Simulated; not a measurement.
# Rb3N (model cell, started as BiF3 type): following an unstable mode, part 2 of 3

Which phase does Rb3N (model cell, started as BiF3 type) fall into along its unstable mode, and how much energy does it gain?

DFT PBEsol, scalar-relativistic, plane waves, PAW.

So far, highest frequency on the path or at a solved wavevector (cm⁻¹): step 2 (phonons on a q mesh) 178. Also lowest frequency on the path (cm⁻¹): step 2 -90.1.

The structure was built from a prototype and need not be the compound's stable phase.

### Step 4. The mode frozen in, largest atomic shift 0.45 Å

The atoms are moved along the unstable eigenvector, the largest shift by 0.45 Å, with the cell fixed.

input.yaml

```yaml
crystal:
  lattice:
    - [0.0, 3.7842650156, 3.7842650156]
    - [3.7842650156, 0.0, 3.7842650156]
    - [3.7842650156, 3.7842650156, 0.0]
  atoms:
    - { symbol: "N", position: [0.1029820666, -0.0343273555, -0.0343273555] }
    - { symbol: Rb, position: [0.2486224016, 0.2504591995, 0.2504591995] }
    - { symbol: Rb, position: [0.7486224016, 0.7504591995, 0.7504591995] }
    - { symbol: Rb, position: [0.4858778487, 0.5047073838, 0.5047073838] }
kpoints:
  mp_grid: { grid: [8, 8, 8] }
hamiltonian:
  xc: pbesol
scf:
  occupations: { method: methfessel_paxton, width: 0.15 }
output:
  forces: true
  stress: true
  eigenvalues: true
```

Started as:

```console
$ dft run input.yaml --threads 4 --pin off --max-ram 7168MiB --backend cpu --events-out ev --progress --plain --runs-dir out
```

Numbers of over 12 decimals in the logs are rounded to 6 here.

The log of the run:

```text
[...]
Crystal: 4 atoms, lattice volume = 108.386 Å³
Basis set: ecut = 420 eV, 2085 PW (Γ), exchange–correlation on 72×72×72 points (8 copies of the dense FFT grid, shifted against one another)
Bands: 20, of which v1, the nominal top of the filled ones, is band 16 counted from 1 (15 counted from 0)
Symmetry: 6 space group operations
[...]
k-points: 65 of 512 (time reversal used)
[...]
P = ⅓ Tr σ = 0.5167 GPa (5.167 kbar)
--- Band table (eV; the first three rows and the last of 65) ---
  k-point 0: bands = [... 12 lower, -3.1093, 6.9951, 6.9951, 7.0011, 7.6191, 8.9578, 8.9578, 11.7984]
  k-point 1: bands = [... 12 lower, -3.0491, 6.6824, 6.9774, 7.1027, 8.0541, 9.1741, 9.1893, 11.4392]
  k-point 2: bands = [... 12 lower, -2.9528, 6.5787, 6.9609, 7.0632, 8.8682, 9.7354, 9.7366, 10.8382]
  k-point 64: bands = [... 12 lower, -2.8492, 6.7490, 6.9774, 6.9774, 10.1603, 10.6798, 10.9142, 10.9142]
[key lines of the parts left out:]
SCF converged after 7 iterations
Free energy (F): -10026.258069 eV
Fermi energy:    7.476013 eV
```

Elapsed: 1.8 s, on 4 threads of Intel Xeon 6975P-C (Granite Rapids), shared host; peak memory 0.45 GiB.

This step gave:

| Item | Value |
| --- | --- |
| pressure | 0.5167 GPa |
| gap on the k-mesh | 0.1760 eV |
| energy from the undistorted cell | -6.502 meV/atom |

The energy, extrapolated to zero smearing, is -6.50 meV/atom against the undistorted cell.

The run ends at a pressure of 0.52 GPa, with forces up to 0.11 eV/Å.

### Step 5. Energy along the mode, all amplitudes (two of the runs are shown above)

An imaginary frequency means negative curvature, so the energy should fall and then rise again as anharmonic terms take over.

This step gave:

```
depth at the lowest point sampled  : 6.502 meV/atom
largest atomic shift at that point : 0.45 Å
```

Table of energy from the parent by largest atomic shift:

| largest atomic shift (Å) | energy from the parent (meV/atom) |
| --- | --- |
| 0.000 | 0 |
| 0.040 | -0.083 |
| 0.080 | -0.33 |
| 0.140 | -0.985 |
| 0.220 | -2.30 |
| 0.320 | -4.33 |
| 0.450 | -6.50 |
| 0.600 | -5.51 |

Displacement at unit largest shift by atom:

| atom | x (Å) | y (Å) | z (Å) | size |
| --- | --- | --- | --- | --- |
| N1 | -0.577 | 0.577 | 0.577 | 0.999 |
| Rb2 | 0.008 | -0.008 | -0.008 | 0.014 |
| Rb3 | 0.008 | -0.008 | -0.008 | 0.014 |
| Rb4 | 0.079 | -0.079 | -0.079 | 0.137 |

The lowest of the steps tried is at 0.45 Å, 6.50 meV/atom below the parent; the bottom of the well need not coincide with a step.

### Step 6. Relaxing from the distorted cell

Starting from the lowest point found, all atoms and the cell are let go, so that strain and other modes of the same symmetry can join in.

Edit input.yaml of step 4 so:

```diff
@@ -20 +20,10 @@
   eigenvalues: true
+  write_density: true
+  write_potential: true
+  elf: true
+  volumetric_format: npy
+relax:
+  adjacent_minimum: "off"
+  f_tol: 0.002
+  max_steps: 120
+  cell: { stress_tol: 0.03 }
```

The log of the run:

```text
[...]
Crystal: 4 atoms, lattice volume = 108.386 Å³
Basis set: ecut = 420 eV, 2085 PW (Γ), exchange–correlation on 72×72×72 points (8 copies of the dense FFT grid, shifted against one another)
Bands: 20, of which v1, the nominal top of the filled ones, is band 16 counted from 1 (15 counted from 0)
Symmetry: 6 space group operations
[...]
k-points: 65 of 512 (time reversal used)
[...]
SCF iter   1: F=—  HF=-10026.332383 eV  |F-HF|=—  |Δ(HF+E_count)|=         —  Δρ=1.73e-2  dr2=5.79e-1  ethr=1.77e-3  ⟨swp⟩=9.1  Hψ=7095  notcnv=0
[...]
SCF iter   7: F=-10026.258069 eV  HF=-10026.258069 eV  |F-HF|=3.36e-8  |Δ(HF+E_count)|=   1.52e-7  S|Δr|=    0.00e0  Δρ=5.28e-6  dr2=4.83e-8  ethr=3.13e-10  ⟨swp⟩=11.3  Hψ=10448  notcnv=0
SCF 1 converged in 7 iterations: F = -10026.258069 eV  dr2 = 4.83e-8
[...]
relax step   1: F+E_penalty+E_count = -10026.25806879 eV  Δ(F+E_penalty+E_count) = +0.000e0 eV  max|allowed force component| = 6.107e-2 eV/Å  Δτ_max = 0.0000 Å  P = +0.517 GPa  Ω = 108.386 Å³  (7 SCF iters, dr2 threshold 1.00e-7 eV, accepted)
Crystal: 4 atoms, lattice volume = 110.407 Å³
Basis set: ecut = 420 eV, 2151 PW (Γ), exchange–correlation on 72×72×72 points (8 copies of the dense FFT grid, shifted against one another)
[...]
SCF iter   5: F=-10026.283950 eV  HF=-10026.283950 eV  |F-HF|=4.52e-9  |Δ(HF+E_count)|=   6.51e-9  S|Δr|=    0.00e0  Δρ=1.81e-5  dr2=1.17e-7  ethr=1.25e-9  ⟨swp⟩=9.0  Hψ=11281  notcnv=0
SCF 2 converged in 5 iterations: F = -10026.283950 eV  dr2 = 1.17e-7
relax step   2: F+E_penalty+E_count = -10026.28394975 eV  Δ(F+E_penalty+E_count) = -2.588e-2 eV  max|allowed force component| = 5.827e-2 eV/Å  Δτ_max = 0.0533 Å  P = +0.319 GPa  Ω = 110.407 Å³  energy of the carried Pulay correction = -1.084e-3 eV  (5 SCF iters, dr2 threshold 4.00e-7 eV, accepted)
Crystal: 4 atoms, lattice volume = 112.125 Å³
Basis set: ecut = 420 eV, 2193 PW (Γ), exchange–correlation on 72×72×72 points (8 copies of the dense FFT grid, shifted against one another)
[...]
SCF iter   5: F=-10026.327839 eV  HF=-10026.327839 eV  |F-HF|=5.81e-8  |Δ(HF+E_count)|=   2.16e-6  S|Δr|=    0.00e0  Δρ=3.07e-5  dr2=2.58e-7  ethr=1.25e-9  ⟨swp⟩=11.4  Hψ=12615  notcnv=0
SCF 3 converged in 5 iterations: F = -10026.327839 eV  dr2 = 2.58e-7
relax step   3: F+E_penalty+E_count = -10026.32783866 eV  Δ(F+E_penalty+E_count) = -4.389e-2 eV  max|allowed force component| = 7.759e-2 eV/Å  Δτ_max = 0.1013 Å  P = +0.345 GPa  Ω = 112.125 Å³  energy of the carried Pulay correction = -1.991e-3 eV  (5 SCF iters, dr2 threshold 4.00e-7 eV, accepted)
[... from here on, the SCF cycles and remarks between the steps are left out ...]
relax step   4: F+E_penalty+E_count = -10026.43609979 eV  Δ(F+E_penalty+E_count) = -1.083e-1 eV  max|allowed force component| = 8.822e-2 eV/Å  Δτ_max = 0.1951 Å  P = +0.439 GPa  Ω = 115.537 Å³  energy of the carried Pulay correction = -3.749e-3 eV  (6 SCF iters, dr2 threshold 4.00e-7 eV, accepted)
relax step   5: F+E_penalty+E_count = -10026.53238383 eV  Δ(F+E_penalty+E_count) = -9.628e-2 eV  max|allowed force component| = 5.488e-2 eV/Å  Δτ_max = 0.1646 Å  P = +0.463 GPa  Ω = 118.584 Å³  energy of the carried Pulay correction = -5.275e-3 eV  (8 SCF iters, dr2 threshold 4.00e-7 eV, accepted)
relax step   6: F+E_penalty+E_count = -10026.59624931 eV  Δ(F+E_penalty+E_count) = -6.387e-2 eV  max|allowed force component| = 7.085e-2 eV/Å  Δτ_max = 0.0926 Å  P = +0.520 GPa  Ω = 121.368 Å³  energy of the carried Pulay correction = -6.634e-3 eV  (7 SCF iters, dr2 threshold 4.00e-7 eV, accepted)
relax step   7: F+E_penalty+E_count = -10026.63260944 eV  Δ(F+E_penalty+E_count) = -3.636e-2 eV  max|allowed force component| = 1.272e-1 eV/Å  Δτ_max = 0.1318 Å  P = +0.236 GPa  Ω = 125.584 Å³  energy of the carried Pulay correction = -8.631e-3 eV  (8 SCF iters, dr2 threshold 4.00e-7 eV, accepted)
relax step   8: F+E_penalty+E_count = -10026.66228968 eV  Δ(F+E_penalty+E_count) = -2.968e-2 eV  max|allowed force component| = 3.010e-2 eV/Å  Δτ_max = 0.0584 Å  P = -0.040 GPa  Ω = 129.469 Å³  energy of the carried Pulay correction = -1.041e-2 eV  (7 SCF iters, dr2 threshold 4.00e-7 eV, accepted)
relax step   9: F+E_penalty+E_count = -10026.66325311 eV  Δ(F+E_penalty+E_count) = -9.634e-4 eV  max|allowed force component| = 5.163e-3 eV/Å  Δτ_max = 0.0158 Å  P = +0.017 GPa  Ω = 129.920 Å³  energy of the carried Pulay correction = -1.061e-2 eV  (7 SCF iters, dr2 threshold 5.66e-8 eV, accepted)
relax step  10: F+E_penalty+E_count = -10026.66325530 eV  Δ(F+E_penalty+E_count) = -2.197e-6 eV  max|allowed force component| = 1.108e-3 eV/Å  Δτ_max = 0.0036 Å  P = +0.004 GPa  Ω = 129.999 Å³  energy of the carried Pulay correction = -1.065e-2 eV  (7 SCF iters, dr2 threshold 1.67e-9 eV, accepted)
relax step  11: F+E_penalty+E_count = -10026.78125004 eV  Δ(F+E_penalty+E_count) = -1.180e-1 eV  max|allowed force component| = 9.543e-3 eV/Å  Δτ_max = 0.0000 Å  P = +0.734 GPa  Ω = 129.999 Å³  stress off target by 1.79e0 GPa  SCF on the basis re-selected at this cell (its energy is not comparable with the rows above)  (10 SCF iters)
relax step  12: F+E_penalty+E_count = -10026.82736440 eV  Δ(F+E_penalty+E_count) = -4.611e-2 eV  max|allowed force component| = 1.459e-2 eV/Å  Δτ_max = 0.0420 Å  P = +0.563 GPa  Ω = 134.378 Å³  energy of the carried Pulay correction = -1.828e-3 eV  (7 SCF iters, dr2 threshold 4.00e-7 eV, accepted)
relax step  13: F+E_penalty+E_count = -10026.86324405 eV  Δ(F+E_penalty+E_count) = -3.588e-2 eV  max|allowed force component| = 1.414e-2 eV/Å  Δτ_max = 0.0411 Å  P = +0.362 GPa  Ω = 139.300 Å³  energy of the carried Pulay correction = -3.832e-3 eV  (7 SCF iters, dr2 threshold 4.00e-7 eV, accepted)
relax step  14: F+E_penalty+E_count = -10026.89040197 eV  Δ(F+E_penalty+E_count) = -2.716e-2 eV  max|allowed force component| = 5.403e-3 eV/Å  Δτ_max = 0.0381 Å  P = +0.226 GPa  Ω = 143.803 Å³  energy of the carried Pulay correction = -5.577e-3 eV  (7 SCF iters, dr2 threshold 4.00e-7 eV, accepted)
relax step  15: F+E_penalty+E_count = -10026.90955267 eV  Δ(F+E_penalty+E_count) = -1.915e-2 eV  max|allowed force component| = 7.364e-3 eV/Å  Δτ_max = 0.0331 Å  P = +0.102 GPa  Ω = 147.667 Å³  energy of the carried Pulay correction = -6.993e-3 eV  (7 SCF iters, dr2 threshold 4.00e-7 eV, accepted)
[...]
relax step  24: F+E_penalty+E_count = -10027.00443492 eV  Δ(F+E_penalty+E_count) = -1.107e-2 eV  max|allowed force component| = 1.465e-3 eV/Å  Δτ_max = 0.0144 Å  P = +0.222 GPa  Ω = 155.609 Å³  energy of the carried Pulay correction = -1.671e-3 eV  (6 SCF iters, dr2 threshold 4.00e-7 eV, accepted)
relax step  25: F+E_penalty+E_count = -10027.01859203 eV  Δ(F+E_penalty+E_count) = -1.416e-2 eV  max|allowed force component| = 4.013e-3 eV/Å  Δτ_max = 0.0226 Å  P = +0.150 GPa  Ω = 158.472 Å³  energy of the carried Pulay correction = -3.045e-3 eV  (7 SCF iters, dr2 threshold 4.00e-7 eV, accepted)
relax step  26: F+E_penalty+E_count = -10027.03171837 eV  Δ(F+E_penalty+E_count) = -1.313e-2 eV  max|allowed force component| = 6.342e-3 eV/Å  Δτ_max = 0.0266 Å  P = +0.112 GPa  Ω = 161.100 Å³  energy of the carried Pulay correction = -4.448e-3 eV  (7 SCF iters, dr2 threshold 4.00e-7 eV, accepted)
relax step  27: F+E_penalty+E_count = -10027.03968570 eV  Δ(F+E_penalty+E_count) = -7.967e-3 eV  max|allowed force component| = 1.327e-2 eV/Å  Δτ_max = 0.0168 Å  P = +0.046 GPa  Ω = 163.457 Å³  energy of the carried Pulay correction = -5.842e-3 eV  (7 SCF iters, dr2 threshold 4.00e-7 eV, accepted)
relax step  28: F+E_penalty+E_count = -10027.03075628 eV  Δ(F+E_penalty+E_count) = +8.929e-3 eV  max|allowed force component| = 7.433e-2 eV/Å  Δτ_max = 0.0603 Å  P = +0.134 GPa  Ω = 165.959 Å³  energy of the carried Pulay correction = -7.489e-3 eV  (8 SCF iters, dr2 threshold 8.78e-8 eV, rejected (line search))
relax step  29: F+E_penalty+E_count = -10027.04164178 eV  Δ(F+E_penalty+E_count) = -1.956e-3 eV  max|allowed force component| = 3.471e-3 eV/Å  Δτ_max = 0.0155 Å  P = +0.029 GPa  Ω = 164.737 Å³  energy of the carried Pulay correction = -6.664e-3 eV  (11 SCF iters, accepted)
relax step  30: F+E_penalty+E_count = -10027.04182900 eV  Δ(F+E_penalty+E_count) = -1.872e-4 eV  max|allowed force component| = 1.872e-3 eV/Å  Δτ_max = 0.0124 Å  P = +0.006 GPa  Ω = 166.020 Å³  energy of the carried Pulay correction = -7.534e-3 eV  (7 SCF iters, dr2 threshold 3.39e-8 eV, accepted)
relax step  31: F+E_penalty+E_count = -10027.04167399 eV  Δ(F+E_penalty+E_count) = +1.550e-4 eV  max|allowed force component| = 7.470e-4 eV/Å  Δτ_max = 0.0019 Å  P = +0.000 GPa  Ω = 166.272 Å³  energy of the carried Pulay correction = -7.712e-3 eV  (9 SCF iters, accepted)
relax step  32: F+E_penalty+E_count = -10027.06571804 eV  Δ(F+E_penalty+E_count) = -2.404e-2 eV  max|allowed force component| = 2.116e-3 eV/Å  Δτ_max = 0.0000 Å  P = +0.089 GPa  Ω = 166.272 Å³  stress off target by 3.18e-1 GPa  SCF on the basis re-selected at this cell (its energy is not comparable with the rows above)  (9 SCF iters)
relax step  33: F+E_penalty+E_count = -10027.07184170 eV  Δ(F+E_penalty+E_count) = -6.124e-3 eV  max|allowed force component| = 3.860e-3 eV/Å  Δτ_max = 0.0211 Å  P = +0.072 GPa  Ω = 168.683 Å³  energy of the carried Pulay correction = -8.842e-4 eV  (8 SCF iters, dr2 threshold 2.52e-7 eV, accepted)
relax step  34: F+E_penalty+E_count = -10027.07091650 eV  Δ(F+E_penalty+E_count) = +9.252e-4 eV  max|allowed force component| = 3.551e-2 eV/Å  Δτ_max = 0.0224 Å  P = -0.118 GPa  Ω = 173.227 Å³  energy of the carried Pulay correction = -2.852e-3 eV  (8 SCF iters, dr2 threshold 9.21e-8 eV, accepted)
relax step  35: F+E_penalty+E_count = -10027.07306522 eV  Δ(F+E_penalty+E_count) = -2.149e-3 eV  max|allowed force component| = 1.375e-2 eV/Å  Δτ_max = 0.0162 Å  P = -0.007 GPa  Ω = 172.676 Å³  energy of the carried Pulay correction = -2.580e-3 eV  (7 SCF iters, dr2 threshold 7.88e-8 eV, accepted)
relax step  36: F+E_penalty+E_count = -10027.07328377 eV  Δ(F+E_penalty+E_count) = -2.186e-4 eV  max|allowed force component| = 3.074e-3 eV/Å  Δτ_max = 0.0041 Å  P = +0.004 GPa  Ω = 172.583 Å³  energy of the carried Pulay correction = -2.537e-3 eV  (8 SCF iters, dr2 threshold 1.18e-8 eV, accepted)
relax step  37: F+E_penalty+E_count = -10027.07330085 eV  Δ(F+E_penalty+E_count) = -1.708e-5 eV  max|allowed force component| = 1.385e-3 eV/Å  Δτ_max = 0.0007 Å  P = +0.002 GPa  Ω = 172.561 Å³  energy of the carried Pulay correction = -2.527e-3 eV  (7 SCF iters, dr2 threshold 5.90e-10 eV, accepted)
relax step  38: F+E_penalty+E_count = -10027.07333188 eV  Δ(F+E_penalty+E_count) = -3.104e-5 eV  max|allowed force component| = 2.313e-5 eV/Å  Δτ_max = 0.0010 Å  P = +0.000 GPa  Ω = 172.499 Å³  energy of the carried Pulay correction = -2.499e-3 eV  (9 SCF iters, accepted)
relax step  39: F+E_penalty+E_count = -10027.07761451 eV  Δ(F+E_penalty+E_count) = -4.283e-3 eV  max|allowed force component| = 3.215e-4 eV/Å  Δτ_max = 0.0000 Å  P = +0.013 GPa  Ω = 172.499 Å³  stress off target by 6.20e-2 GPa  SCF on the basis re-selected at this cell (its energy is not comparable with the rows above)  (9 SCF iters)
relax step  40: F+E_penalty+E_count = -10027.07770777 eV  Δ(F+E_penalty+E_count) = -9.326e-5 eV  max|allowed force component| = 1.322e-3 eV/Å  Δτ_max = 0.0087 Å  P = +0.009 GPa  Ω = 173.523 Å³  energy of the carried Pulay correction = -3.552e-4 eV  (8 SCF iters, dr2 threshold 9.61e-9 eV, accepted)
relax step  41: F+E_penalty+E_count = -10027.07760285 eV  Δ(F+E_penalty+E_count) = +1.049e-4 eV  max|allowed force component| = 6.939e-4 eV/Å  Δτ_max = 0.0022 Å  P = +0.004 GPa  Ω = 173.887 Å³  energy of the carried Pulay correction = -4.860e-4 eV  (10 SCF iters, accepted)
[...]
SCF iter   7: F=-10027.078163 eV  HF=-10027.078163 eV  |F-HF|=1.82e-12  |Δ(HF+E_count)|=  1.82e-12  S|Δr|=    0.00e0  Δρ=3.99e-8  dr2=3.96e-12  ethr=1.00e-12  ⟨swp⟩=5.7  Hψ=5694  notcnv=0
SCF 42 converged in 7 iterations: F = -10027.078163 eV  dr2 = 3.96e-12
relax step  42: F+E_penalty+E_count = -10027.07816299 eV  Δ(F+E_penalty+E_count) = -5.601e-4 eV  max|allowed force component| = 6.681e-4 eV/Å  Δτ_max = 0.0000 Å  P = +0.005 GPa  Ω = 173.887 Å³  stress off target by 1.27e-2 GPa  SCF on the basis re-selected at this cell (its energy is not comparable with the rows above)  (7 SCF iters)
[...]
SCF converged after 7 iterations
[...]
Free energy (F): -10027.078163 eV
[...]
Internal energy: -10027.063140 eV  (E = F + TS)
E sigma→0 (E₀):  -10027.074407 eV
Entropy (-TS):   -0.015023 eV (-3.756 meV/atom)
Fermi energy:    3.717953 eV
[...]
--- Forces (eV/Å), atoms counted from 1 ---
  atom   1  N      0.00066816    -0.00066816    -0.00066816
  atom   2  Rb    -0.00017103     0.00017103     0.00017103
  atom   3  Rb    -0.00061781     0.00061781     0.00061781
  atom   4  Rb     0.00012086    -0.00012086    -0.00012086
  max |Σ_I F_I| component: 1.80e-7 eV/Å
--- Stress (GPa, compression-positive) ---
        0.004522      -0.004083      -0.004083
       -0.004083       0.004522       0.004083
       -0.004083       0.004083       0.004522
  P = ⅓ Tr σ = 0.0045 GPa (0.045 kbar)
--- Band table (eV; the first three rows and the last of 65) ---
  k-point 0: bands = [... 12 lower, -6.8894, 2.4700, 3.1793, 3.2522, 3.2522, 5.0936, 6.5236, 7.3853]
  k-point 1: bands = [... 12 lower, -6.6994, 2.5686, 3.2040, 3.3038, 3.3207, 5.1617, 6.6909, 6.9599]
  k-point 2: bands = [... 12 lower, -6.4339, 2.7764, 3.3019, 3.4927, 3.5170, 5.3739, 6.1689, 6.9585]
  k-point 64: bands = [... 12 lower, -6.8764, 2.4390, 3.2575, 3.2575, 3.4400, 4.3782, 7.1620, 7.2696]
--- Relaxed structure (37 steps of the walk, 34 accepted, 5 SCFs on fresh bases) ---
  F+E_penalty+E_count = -10027.07816299 eV   max|allowed force component| = 6.681e-4 eV/Å   (the final SCF, on the basis selected at the relaxed cell)
  cell:  # Å, volume = 173.8872 Å³
    - [-2.631072, 6.063613, 6.063613]
    - [3.432540, -2.220446049250313e-16, 3.432540]
    - [3.432540, 3.432540, -2.220446049250313e-16]
  atoms:
    - { symbol: N, position: [0.348496, -0.116165, -0.116165] }
    - { symbol: Rb, position: [0.172145, 0.275952, 0.275952] }
    - { symbol: Rb, position: [0.674059, 0.775314, 0.775314] }
    - { symbol: Rb, position: [0.391405, 0.536198, 0.536198] }
```

Elapsed: 1.9 min, on 4 threads; peak memory 0.63 GiB.

The steps of the relaxation (22 of 42):

| step | energy less that of the first step (eV) | largest force component (eV/Å) | pressure (GPa) | volume (Å³) |
| --- | --- | --- | --- | --- |
| 1 | 0.0000 | 0.0611 | 0.52 | 108.39 |
| 3 | -0.0698 | 0.0776 | 0.34 | 112.13 |
| 5 | -0.2743 | 0.0549 | 0.46 | 118.58 |
| 7 | -0.3745 | 0.1272 | 0.24 | 125.58 |
| 9 | -0.4052 | 0.0052 | 0.02 | 129.92 |
| 11* | -0.5232 | 0.0095 | 0.73 | 130.00 |
| 13 | -0.6052 | 0.0141 | 0.36 | 139.30 |
| 15 | -0.6515 | 0.0074 | 0.10 | 147.67 |
| 17 | -0.6528 | 0.0890 | 0.03 | 152.82 |
| 19 | -0.6625 | 0.0587 | 0.10 | 151.81 |
| 21 | -0.6669 | 0.0012 | 0.01 | 151.58 |
| 22* | -0.7269 | 0.0068 | 0.37 | 151.58 |
| 24 | -0.7464 | 0.0015 | 0.22 | 155.61 |
| 26 | -0.7736 | 0.0063 | 0.11 | 161.10 |
| 28 | -0.7727 | 0.0743 | 0.13 | 165.96 |
| 30 | -0.7838 | 0.0019 | 0.01 | 166.02 |
| 32* | -0.8076 | 0.0021 | 0.09 | 166.27 |
| 34 | -0.8128 | 0.0355 | -0.12 | 173.23 |
| 36 | -0.8152 | 0.0031 | 0.00 | 172.58 |
| 38 | -0.8153 | 0.0000 | 0.00 | 172.50 |
| 40 | -0.8196 | 0.0013 | 0.01 | 173.52 |
| 42* | -0.8201 | 0.0007 | 0.00 | 173.89 |

Relaxation steps marked * repeat the geometry before them on a plane-wave basis chosen anew for their cell, so energy and pressure can jump there. Other such steps can lie between the rows shown. Relaxation steps 17, 19, 28 were tried and not accepted.

The run keeps the 6 symmetry operations that it works with, so distortions that break them were not tested.

| cell as run | before | after | change |
| --- | --- | --- | --- |
| a (Å) | 5.352 | 8.970 | +67.6 % |
| b (Å) | 5.352 | 4.854 | -9.3 % |
| c (Å) | 5.352 | 4.854 | -9.3 % |
| β (°) | 60.00 | 74.30 | +23.8 % |
| γ (°) | 60.00 | 74.30 | +23.8 % |
| volume (Å³/atom) | 27.10 | 43.47 | +60.4 % |

The atoms that moved most (Å, as changes of fractional coordinates times the final cell):

| atom | dx | dy | dz | length |
| --- | --- | --- | --- | --- |
| N1 | -1.208 | 1.208 | 1.208 | 2.092 |
| Rb4 | 0.465 | -0.465 | -0.465 | 0.805 |
| Rb2 | 0.376 | -0.376 | -0.376 | 0.652 |
| Rb3 | 0.367 | -0.367 | -0.367 | 0.635 |

The relaxed structure:

```cif
data_structure
_symmetry_space_group_name_H-M 'P 1'
_symmetry_Int_Tables_number 1
_cell_length_a 8.9698
_cell_length_b 4.8543
_cell_length_c 4.8543
_cell_angle_alpha 60.000
_cell_angle_beta 74.300
_cell_angle_gamma 74.300
_cell_volume 173.89
loop_
_atom_site_label
_atom_site_type_symbol
_atom_site_fract_x
_atom_site_fract_y
_atom_site_fract_z
_atom_site_occupancy
N1 N 0.34850 0.88383 0.88383 1
Rb2 Rb 0.17215 0.27595 0.27595 1
Rb3 Rb 0.67406 0.77531 0.77531 1
Rb4 Rb 0.39140 0.53620 0.53620 1
```

Numbers from this step:

```yaml
pressure: 0.004522 GPa
volume_per_atom: 43.47 Å³
gap_on_the_k_mesh: 0 eV
```

(Part 2 of 3 ends here.)

[Logs are printed without paths, hosts, clocks, repeated set-up lines and the standing remarks that a program may print on its own settings, such as how far it seeks lower states.]

[Hosts, paths, dates, database ids (printed as entryN), source tags and the programs' standing remarks are cut or masked in the printed files.]
